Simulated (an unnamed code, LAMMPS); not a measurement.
# Glassy 67P2O5-20BaO-13Al2O3 (mol %) (86 atoms): from LDA to hybrid functionals, part 4 of 4

What does exact exchange change in glassy 67P2O5-20BaO-13Al2O3 (mol %) (86 atoms)?

unnamed code; Kohn-Sham DFT, PBE, PAW (set soft_2), plane waves.

The cell: 20 P, 3 Ba, 4 Al and 59 O. The quench rate of 20 K/ps far exceeds what a furnace or splat quench reaches. The starting topology of bonds comes from the classical model. Only the Γ point is sampled, in a cell whose shortest periodic width is 11 Å. No spin–orbit coupling is included.

So far. Step 9 (Functional B3LYP): Forces differ from the reference by 295 meV/Å r.m.s., 24 % of their size; the pressure by -3.7 GPa and the gap by +2.1 eV. It took 3.9 min and 17 cycles; the reference's time can't be set against it, since the two runs asked for unlike analyses. Step 10 (Changed: hamiltonian.xc = "revpbe"): Forces differ from the reference by 57 meV/Å r.m.s., 4.7 % of their size; the pressure by +2.3 GPa and the gap by +0.062 eV.

## (12) What the reference run shows (continued)

Electrostatic potential energy in the ab plane at fractional z = 0.450, with atoms of P and Al and O within 0.2 Å of it. With pseudopotentials it is smooth inside the atoms' cores, unlike the true potential.

Ten even steps from '_' (-50 eV) to '@' (11 eV), each cell a mean:
```
@@@@@@%%**..____::##%%@@@@@@@@@@@@@@@@@@@@%%**====##%%@@@@@@
@@@@@@%%**..____::##@@@@@@@@@@@@@@@@@@@@@@%%++::::##@@@@@@@@
@@@@@@@@%%++----==##@@@@@@@@@@@@@@@@@@@@@@%%++..::**@@@@@@@@
@@@@@@@@@@%%%%==::--##@@@@@@@@@@@@@@@@@@@@@@%%++**%%@@@@@@@@
@@@@@@@@@@@@@@++::--##@@@@@@@@@@@@@@@@@@@@@@@@%%%%@@@@@@@@@@
@@@@@@@@@@@@@@@@####@@@@@@@@@@@@@@@@@@@@@@@@@@@@@@@@@@@@@@@@
@@@@@@@@@@@@@@@@@@@@@@@@@@@@@@@@@@@@@@@@@@@@@@%%%%@@@@@@@@@@
@@@@@@@@%%%%%%%%@@@@@@@@@@@@@@@@@@@@@@@@@@@@%%**++%%@@@@@@@@
@@@@@@%%**====**%%%%%%%%%%######%%@@@@@@@@@@@@****%%@@@@@@@@
@@@@%%##::____::++==--++**::..::**%%@@@@@@@@@@@@@@@@@@@@@@@@
@@@@%%**..____..==..__::--______==%%@@@@@@@@@@@@@@@@@@@@@@@@
@@@@%%##++::::++**==--++++..__..++%%@@@@@@@@@@@@@@@@@@@@@@@@
@@@@##--::==##%%@@@@@@%%%%**==--**%%@@@@@@@@@@@@@@@@@@@@@@@@
%%%%++....==%%@@@@@@@@@@@@%%--__::**@@@@@@@@@@@@@@@@@@@@@@@@
==--======##@@@@@@@@@@@@@@%%==..::**%%%%%%%%@@@@@@@@@@@@%%##
______++%%@@@@@@@@@@@@@@@@@@%%####********##%%@@@@@@@@@@%%==
______++%%@@@@@@@@@@@@@@@@@@@@@@##**####****%%@@@@@@@@@@%%==
==----==##@@@@@@@@@@@@@@@@@@@@@@##**####****%%@@@@@@@@@@%%##
%%##--..--%%@@@@@@@@@@@@@@@@%%************##%%@@@@@@@@@@@@@@
@@%%==--==@@@@@@@@@@@@@@@@%%--..::**%%%%%%**++**@@@@@@@@@@@@
@@@@@@%%@@@@@@@@@@@@@@@@%%##--..--##@@@@%%--..::##@@@@@@@@@@
@@@@@@@@@@@@@@@@@@%%%%%%%%####**%%@@@@@@%%++::--##%%@@@@@@@@
@@@@@@@@@@%%%%%%**--==##%%%%%%@@@@@@@@@@@@##++--==##%%@@@@@@
@@@@@@@@%%**====++==++%%@@@@@@@@@@@@@@@@%%##==..::**%%@@@@@@
```
Columns run along a (10.8 Å; values clipped at the 3rd and 97th percentile), rows up along b (10.8 Å). Atoms in or near the plane, at fractional coordinates: P at (0.22, 0.95), P at (0.04, 0.33), P at (0.48, 0.55), P at (0.19, 0.57), Al at (0.63, 0.28), O at (0.74, 0.13), O at (0.28, 0.82), O at (0.51, 0.16), O at (0.13, 0.44), O at (0.33, 0.55), O at (0.51, 0.41), O at (0.11, 0.21).

Mean Löwdin charges: Al +1.39, Ba +1.82, O -0.80, P +2.25 e (they miss 1.7 % of the electrons, so they add up to more than the cell's charge).

## (13) Structure statistics

Bonds and neighbours are counted at the geometry of the runs.

Density 2.77 g/cm³, 14.53 Å³ an atom.

g(r), total and by pair (bins of 0.2 Å):

```csv
r (Å),total,O-O,O-P,O-Al,O-Ba,P-P,P-Al
1.40,1.18,0.00,3.68,0.00,0.00,0.00,0.00
1.60,3.41,0.00,10.66,0.00,0.00,0.00,0.00
1.80,0.63,0.00,0.00,9.95,0.00,0.00,0.00
2.00,0.07,0.00,0.00,1.06,0.00,0.00,0.00
2.20,0.00,0.00,0.00,0.00,0.00,0.00,0.00
2.40,1.43,3.05,0.00,0.00,0.00,0.00,0.00
2.60,1.41,2.78,0.00,0.31,1.60,0.00,0.00
2.80,0.55,0.76,0.06,0.00,3.54,0.00,0.00
3.00,0.67,0.73,0.14,0.24,0.66,3.99,0.68
3.20,0.87,0.97,0.29,0.59,0.56,1.53,7.94
3.40,0.87,0.88,1.06,0.89,0.47,0.00,1.69
3.60,0.96,0.62,1.61,1.28,0.44,0.00,0.46
3.80,1.11,0.58,1.73,2.33,0.99,0.34,0.41
4.00,1.30,0.80,2.10,2.08,0.70,0.78,0.78
4.20,1.04,0.71,1.31,2.06,0.63,0.86,2.08
4.40,1.09,1.10,1.00,0.76,1.19,1.54,1.94
4.60,0.91,1.20,0.54,0.69,0.80,1.53,0.30
4.80,1.08,1.48,0.51,0.74,1.33,1.19,1.08
5.00,1.18,1.46,0.69,0.66,2.02,1.39,1.23
5.20,1.02,1.12,0.93,0.55,0.94,1.29,0.69
```

Bonds by pair of elements; cutoffs follow the first minimum of g(r), held within bounds set by covalent radii, and pairs that aren't listed don't count as bonded:

```csv
pair A-B,cutoff (Å),bonds,mean length (Å),spread (Å),shortest (Å),B about A,A about B
O-P,1.98,80,1.53,0.035,1.46,1.36,4
O-Al,2.38,17,1.81,0.088,1.71,0.288,4.25
O-Ba,3.29,18,2.84,0.155,2.56,0.305,6
```

How many atoms have how many bonded neighbours:

```csv
element,mean,1,2,3,4,5,6
Al,4.25,0,0,0,3,1,0
Ba,6,0,0,0,0,0,3
O,1.95,7,48,4,0,0,0
P,4,0,0,0,20,0,0
```

Oxygen atoms by the number of network formers (Si, P, Ge, B, Al, As, Ga) bound to them:

```csv
network formers bound to O,O atoms,per cent
0,0,0
1,21,35.6
2,38,64.4
```

Network units: each former by its oxygen neighbours and how many of them bridge to another former:

```csv
former,O neighbours,bridging O,atoms
P,4,2,4
P,4,3,13
P,4,4,3
Al,4,4,3
Al,5,5,1
```

Rings of the network by King's shortest-path rule, up to 12 atoms, one path for each pair of neighbours; H, halogens, alkali and alkaline-earth atoms are left out, and the last column divides by all other atoms, bonded or not:

```csv
ring size (atoms),rings,per network atom
8,3,0.036
10,4,0.048
12,3,0.036
```

First main peaks of g(r), for some of the pairs, lie near 2.5 Å (O-O), 1.5 Å (O-P), 1.8 Å (O-Al), 2.8 Å (O-Ba), 3.1 Å (P-P) and 3.2 Å (P-Al). Counting bonds as in the table, 75 % of Al atoms have 4, all Ba atoms have 6, 81 % of O atoms have 2 and all P atoms have 4 bonded neighbours. 64 % of the oxygens bridge two formers (P and Al) and 36 % are non-bridging. The commonest P unit has 4 oxygens, 3 of them shared with other formers (13 of 20 atoms). Rings of 10 atoms are the most common (40 % of those counted); sizes run from 8 to 12, where the search stops.

A closer look about O52, which has 1 bonded neighbour where the commonest count for O is 2: 8 atoms, nearest first, numbered in the order of the input, with positions taken from that point.

```csv
atom,x,y,z,distance (Å),bonds,Löwdin charge (e),Fx,Fy,Fz (eV/Å)
O52,0.00,0.00,0.00,0.00,1,-0.76,0.53,-0.05,0.11
P7,1.27,0.70,0.19,1.46,4,2.24,-1.23,-0.42,0.09
O40,1.16,2.23,-0.07,2.51,2,-0.74,-0.17,0.04,-1.09
O55,1.90,0.58,1.62,2.57,2,-0.75,-0.99,-0.96,0.40
O74,2.46,0.25,-0.72,2.57,2,-0.75,-0.76,-0.03,-0.12
O72,-1.35,-2.19,-1.46,2.95,2,-0.69,0.45,-0.01,1.53
O34,0.37,-1.05,-2.93,3.13,2,-0.79,-0.56,0.54,0.05
P8,0.04,-2.32,-2.15,3.16,4,2.26,2.54,0.05,-0.32
```

The column of bonds counts only the pairs O-P within 1.98 Å, O-Al within 2.38 Å, O-Ba within 3.29 Å; other neighbours, such as metal atoms beside each other in a compound, aren't counted, and periodic images can show an atom twice.

## (14) Summary of results

- free energy per atom: -798.0289 eV/atom
- pressure: 2.968 GPa
- r.m.s. force component: 1.211 eV/Å
- gap (highest filled to lowest empty level): 2.63 eV
- wall time of the 8 DFT runs: 14 min

In words: In order of size, the gap is 2.56 eV (LDA), 2.60 eV (PBEsol), 2.63 eV (PBE), 3.32 eV (r2SCAN), 4.40 eV (HSE06), 4.74 eV (B3LYP) and 5.18 eV (PBE0). Among the changes of functional, dispersion, potentials or spin set against this reference that can be judged, functional PBE0 moves the forces most, by 343 meV/Å r.m.s. (28 %). Left aside here: hamiltonian.xc = "revpbe" (57 meV/Å). The gap changes by +1.77 eV with HSE06.

The highest filled and lowest empty levels differ by 2.63 eV (at Γ alone); a semilocal functional tends to put such gaps too low. In a disordered cell it changes from sample to sample, and tail or defect levels can set it. Counting bonds as in the table, 75 % of Al atoms have 4, all Ba atoms have 6, 81 % of O atoms have 2 and all P atoms have 4 bonded neighbours. 64 % of the oxygens bridge two formers (P and Al) and 36 % are non-bridging.

**Limits.** The geometry was minimised with a classical potential after classical dynamics and isn't relaxed at this level: its force components are 1.2 eV/Å r.m.s. The pressure of 3.0 GPa belongs to a cell and atoms that aren't relaxed at this level.

Measured cost of this study's runs, whether or not they are used above (Ba3Al4P20O59, 86 atoms), on shared hosts:

| program | run | level | k-mesh | cutoff | hardware | wall time |
| --- | --- | --- | --- | --- | --- | --- |
| unnamed code | SCF and DOS | PBE | 1×1×1 | 420 eV | 4 threads of Arm Neoverse V2 | 18 s |
| unnamed code | SCF and DOS | HSE06 | 1×1×1 | 420 eV | 4 threads of Arm Neoverse V2 | 4.1 min |
| unnamed code | SCF and DOS | r2SCAN | 1×1×1 | 500 eV | 4 threads of Arm Neoverse V2 | 40 s |
| unnamed code | SCF and DOS | LDA | 1×1×1 | 420 eV | 4 threads of Arm Neoverse V2 | 17 s |
| unnamed code | SCF and DOS | PBE0 | 1×1×1 | 420 eV | 4 threads of Arm Neoverse V2 | 4.1 min |
| unnamed code | SCF and DOS | PBEsol | 1×1×1 | 420 eV | 4 threads of Arm Neoverse V2 | 17 s |
| unnamed code | SCF and DOS | B3LYP | 1×1×1 | 420 eV | 4 threads of Arm Neoverse V2 | 3.9 min |
| unnamed code | SCF and DOS | revPBE | 1×1×1 | 420 eV | 4 threads of Arm Neoverse V2 | 17 s |

[Logs are printed without paths, hosts, clocks, repeated set-up lines and the standing remarks that a program may print on its own settings, such as how far it seeks lower states.]

[Hosts, paths, dates, database ids (printed as entryN), source tags and the programs' standing remarks are cut or masked in the printed files.]
